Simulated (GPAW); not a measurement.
# Core-hole calculation of the Si K edge in diamond-type (Si)₁₋ₓ(Ge)ₓ at x = 0.875, part 3 of 3

What does the Si K edge look like in diamond-type (Si)₁₋ₓ(Ge)ₓ at x = 0.875?

GPAW 26.7.0; X-ray absorption from dipole matrix elements to empty bands, plane-wave PAW LDA.

So far. Step 5 (Spectrum with XCH, Si atom 7): Main maxima below 24 eV (height): 0.7 eV (1.57), 3.2 eV (2.20), 6.3 eV (1.31), 8.8 eV (1.14) and 20.1 eV (0.78). A K edge sees empty p states on the absorber. Step 5 (Spectrum with XCH, Si atom 7): The total-energy difference is 1843.71 eV. One term is added: -14.86 eV, since the hole is spin-paired here and a spin-polarised one costs that much less in the free atom (computed apart). The photon energy is then 1828.85 eV. The tabulated edge of the element is 1839 eV.

### Step 7. Spectrum with XCH, Ge atom 1

The holes are 8.0 Å apart. The excited electron is kept in the cell, where it fills the lowest empty states and screens the hole. After the field has converged, empty bands are computed with the density fixed and the dipole matrix elements are summed.

The absorber has 2 Ge at 2.44 Å and 2 Ge at 2.45 Å (tetrahedral).

The input, xas.py:

```python
import numpy as np
from ase import Atoms
from ase.parallel import parprint, paropen
from gpaw import GPAW, PW, FermiDirac, Mixer, MixerDif, setup_paths
from gpaw.test import gen
setup_paths.insert(0, '.')
gen('Ge', name='fch1s', xcname='LDA', corehole=(1, 0, 1), write_xml=True)
from gpaw.mpi import world
world.barrier()

atoms = Atoms('Ge6SiGe7SiGe',
    cell=[[0, 5.629625, 5.629625],
     [5.629625, 0, 5.629625],
     [5.629625, 5.629625, 0]],
    scaled_positions=[[0.0008809, 0.0003607, 0.0010795],
     [0.1261568, 0.1260353, 0.1254926],
     [0.0002292, 0.9983659, 0.5004628],
     [0.1236348, 0.1272695, 0.6245889],
     [0.0004181, 0.5008243, 0.9982803],
     [0.1235715, 0.6238666, 0.1284044],
     [0.9978861, 0.4980287, 0.4989419],
     [0.1262041, 0.6203995, 0.6204402],
     [0.5011411, 0.9974876, 0.9999341],
     [0.6259773, 0.1222615, 0.1255067],
     [0.4998974, 0.0013339, 0.5004079],
     [0.6237771, 0.1306427, 0.6233955],
     [0.5001926, 0.4970674, 0.0004148],
     [0.6240525, 0.6208982, 0.129121],
     [0.4982181, 0.5012275, 0.499607],
     [0.6257656, 0.6232999, 0.6223344]],
    pbc=True)
atoms.calc = calc = GPAW(legacy_gpaw=True, mode=PW(400, force_complex_dtype=True), xc='LDA', setups={0: 'fch1s'},
    kpts={'size': (3, 3, 3), 'gamma': True}, occupations=FermiDirac(0.1),
    charge=-1, mixer=Mixer(0.1, 5, 50), maxiter=150,
    convergence={'density': 0.0001, 'eigenstates': 1e-6}, txt='scf.txt')
energy = atoms.get_potential_energy() + calc.get_reference_energy()
ef = calc.get_fermi_level()
out = dict(energy=energy, fermi=ef, forces=atoms.get_forces().tolist())
parprint(f'all-electron energy {energy:.4f} eV, Fermi level {ef:.4f} eV')
ev = np.array([[calc.get_eigenvalues(k, s) for k in range(len(calc.get_ibz_k_points()))] for s in range(calc.get_number_of_spins())])
out['homo'], out['lumo'], out['counts'] = ev[ev < ef].max(), ev[ev > ef].min(), sorted(set((ev < ef).sum((0, 2)).tolist()))
out['filled'] = (ev[:, 0] < ef).sum(1).tolist()

from ase.units import Ha
from gpaw.xas import dipole_matrix_elements
nb = int(calc.get_number_of_electrons() / 2) + 183
top, nb = nb, nb + 8 + nb // 12
nscf = calc.fixed_density(kpts={'size': (4, 4, 4), 'gamma': True}, nbands=nb,
    convergence={'bands': top, 'eigenstates': 5e-3}, maxiter=60, txt='nscf.txt')
cell = atoms.cell.array
ops = [cell.T @ U.T @ np.linalg.inv(cell.T) for U in nscf.wfs.kd.symmetry.op_scc]
E = np.arange(-6, 30, 0.1)
fwhm = np.interp(E, [4, 25], [1.96, 3.5])
Y, X, zero, highest = 0, 0, 1e9, 1e9
for spin in range(nscf.get_number_of_spins()):
    wfs = nscf.wfs
    mine = wfs.bd.get_slice()  # this rank's bands
    A = dipole_matrix_elements(wfs.setups[0])
    eps = np.zeros((wfs.kd.nibzkpts, nb))
    d = np.zeros((3, A.shape[1], wfs.kd.nibzkpts, nb), complex)
    for kpt in wfs.kpt_u:
        if kpt.s == spin and 0 in kpt.P_ani:
            eps[kpt.k, mine] = kpt.eps_n * Ha
            d[:, :, kpt.k, mine] = (kpt.weight * wfs.nspins / 2) ** 0.5 * np.inner(A, kpt.P_ani[0])
    world.sum(eps)
    world.sum(d)
    T = np.einsum('amkn,bmkn->abkn', d, d.conj()).real
    T = sum(np.einsum('ai,ijkn,bj->abkn', R, T, R) for R in ops) / len(ops)
    empty = eps > ef
    zero, highest = min(zero, eps[empty].min()), min(highest, eps[:, top - 1].min())
    lines = [(eps, T, empty)] if spin == 0 else lines + [(eps, T, empty)]
for eps, T, empty in lines:
    f = np.einsum('aakn->akn', T).reshape(3, -1)
    x = eps.ravel() - zero
    w = np.interp(x, E, fwhm) / 2.35482
    g = np.exp(-0.5 * ((E[:, None] - x) / w) ** 2) / (w * (2 * np.pi) ** 0.5)
    Y = Y + (f * empty.ravel()) @ g.T
    X = X + (f * ~empty.ravel()) @ g.T
out.update(E=E.round(2).tolist(), xas=Y.tolist(), xes=X.tolist(), zero=zero, valid=highest - zero, nk=len(eps), nb=nb)
for i in range(0, len(E), 10):
    parprint(f'{E[i]:7.2f}', *(f'{v:10.3e}' for v in Y[:, i]))
import json
with paropen('out.json', 'w') as f:
    json.dump(out, f)
```

Launch:

```bash
$ OMP_NUM_THREADS=1 mpirun -n 4 gpaw python xas.py
```

Numbers of over 12 decimals in the logs are rounded to 6 here.

The program printed:

```text
Input parameters:
  charge: -1
  convergence: {density: 0.0001,
                eigenstates: 1e-06}
  kpts: {gamma: True,
         size: (3, 3, 3)}
  maxiter: 150
  mixer: {backend: pulay,
          beta: 0.1,
          method: separate,
          nmaxold: 5,
          weight: 50}
  mode: {ecut: 400.0,
         force_complex_dtype: True,
         name: pw}
  occupations: {fixmagmom: False,
[...]
*p    :     0.500818
*d    :     0.000000
--------------------------------

Diagonalizing with gridspacing h=0.050

state   all-electron     PAW
-------------------------------
4s:      -0.854104    -0.854489
4p:      -0.499182    -0.499521
*d:                   -0.122195
*f:                   -0.020524
-------------------------------
all-electron energy -802933.8781 eV, Fermi level 5.9508 eV
[...]
28.00  1.116e-07  1.125e-07  1.122e-07
  29.00  9.452e-08  9.538e-08  9.498e-08
[key lines of the parts left out:]
Converged after 16 iterations.
Dipole moment: (-24.441090, -25.386946, -24.947625) |e|*Ang
Free energy:    -93.428434
Fermi level: 5.95076
```

It took 5.5 min on 4 MPI ranks of Arm Neoverse V2, shared host; peak memory 0.71 GiB; 22 min of CPU time.

The Ge K spectrum, Ge atom 1, excited-electron core hole (neutral cell) (energy from the lowest empty level; intensity scaled to a mean of 1 over the first 20 eV):

```csv
E (eV),isotropic,ε ∥ x,ε ∥ y
-2.0,0.01,0.01,0.01
-1.5,0.04,0.04,0.03
-1.0,0.12,0.13,0.12
-0.5,0.31,0.32,0.31
0.0,0.60,0.62,0.60
0.5,0.91,0.93,0.90
1.0,1.14,1.15,1.13
1.5,1.25,1.25,1.26
2.0,1.33,1.31,1.34
2.5,1.45,1.42,1.47
3.0,1.59,1.54,1.61
3.5,1.64,1.60,1.65
4.0,1.55,1.53,1.55
4.5,1.36,1.36,1.35
5.0,1.18,1.19,1.17
5.5,1.09,1.11,1.08
6.0,1.09,1.10,1.08
6.5,1.09,1.10,1.08
7.0,1.06,1.08,1.05
7.5,1.02,1.03,1.01
8.0,1.00,1.01,0.99
8.5,1.01,1.02,1.01
9.0,1.05,1.06,1.05
9.5,1.09,1.09,1.09
10.0,1.12,1.12,1.12
10.5,1.13,1.12,1.13
11.0,1.11,1.10,1.11
11.5,1.06,1.05,1.06
12.0,0.98,0.97,0.99
12.5,0.90,0.88,0.90
13.0,0.81,0.79,0.82
13.5,0.73,0.71,0.74
14.0,0.67,0.66,0.68
14.5,0.64,0.62,0.64
15.0,0.62,0.61,0.63
15.5,0.63,0.61,0.65
16.0,0.66,0.64,0.68
16.5,0.71,0.68,0.72
17.0,0.74,0.73,0.75
17.5,0.77,0.77,0.77
18.0,0.77,0.79,0.76
18.5,0.76,0.78,0.75
19.0,0.74,0.77,0.73
19.5,0.73,0.75,0.72
20.0,0.73,0.75,0.73
20.5,0.75,0.75,0.74
21.0,0.76,0.77,0.76
21.5,0.77,0.78,0.77
22.0,0.77,0.79,0.76
22.5,0.77,0.79,0.76
23.0,0.77,0.78,0.76
23.5,0.78,0.79,0.77
24.0,0.80,0.81,0.80
24.5,0.84,0.84,0.84
25.0,0.88,0.88,0.88
25.5,0.92,0.92,0.92
26.0,0.94,0.94,0.94
```

Main maxima below 25 eV (height): 3.4 eV (1.64), 10.4 eV (1.13) and 17.8 eV (0.77). 

The energy difference (zero at 11117 eV) isn't read as a photon energy: for so heavy an absorber the terms left out (the hole's spin, the functional's error) amount to tens of eV or more.

### Step 8. Outcome

```json
{
 "absorber and edge": "Si K, atom 7 of the ground-state input (counted from 1)",
 "surroundings": "2 Ge at 2.41 Å and 2 Ge at 2.42 Å (tetrahedral)",
 "highest intensity below 16 eV": "3.2 eV above the zero, height 2.20",
 "photon energy of the zero, with the added terms": "1828.8 eV (raw 1843.7 eV; LDA puts this hole about 8 eV below PBE, itself good to a few eV)"
}
```

The Si K edge of atom 7, with 2 Ge at 2.41 Å and 2 Ge at 2.42 Å (tetrahedral), has its highest intensity of the first 16 eV at 3.2 eV above the zero, near 1832 eV in photon energy (LDA puts this hole about 8 eV below PBE, itself good to a few eV), 2.2 times the mean level of the first 20 eV (Gaussian full width 0.9 eV up to 4 eV, rising linearly to 3.5 eV at 25 eV). The cell shows no gap over 0.35 eV; the host's own band filling, the defect's levels or the functional may be the cause. The mesh is coarse (0.24 Å⁻¹ between points), so small maxima may be mesh ripples.

[Banner, clock and machine lines of the logs are left out without a mark of their own.]

[Logs are printed without paths, hosts, clocks, repeated set-up lines and the standing remarks that a program may print on its own settings, such as how far it seeks lower states.]

[Hosts, paths, dates, database ids (printed as entryN), source tags and the programs' standing remarks are cut or masked in the printed files.]

[Lists of maxima count a maximum above −3 eV only where it reaches 4 % of the highest in the window and stands out from its surroundings by 2 % of it (1.5 % where it reaches 55 %); shoulders and weaker maxima are passed over, and of the rest the first, up to two pre-edge ones and the few strongest are named.]
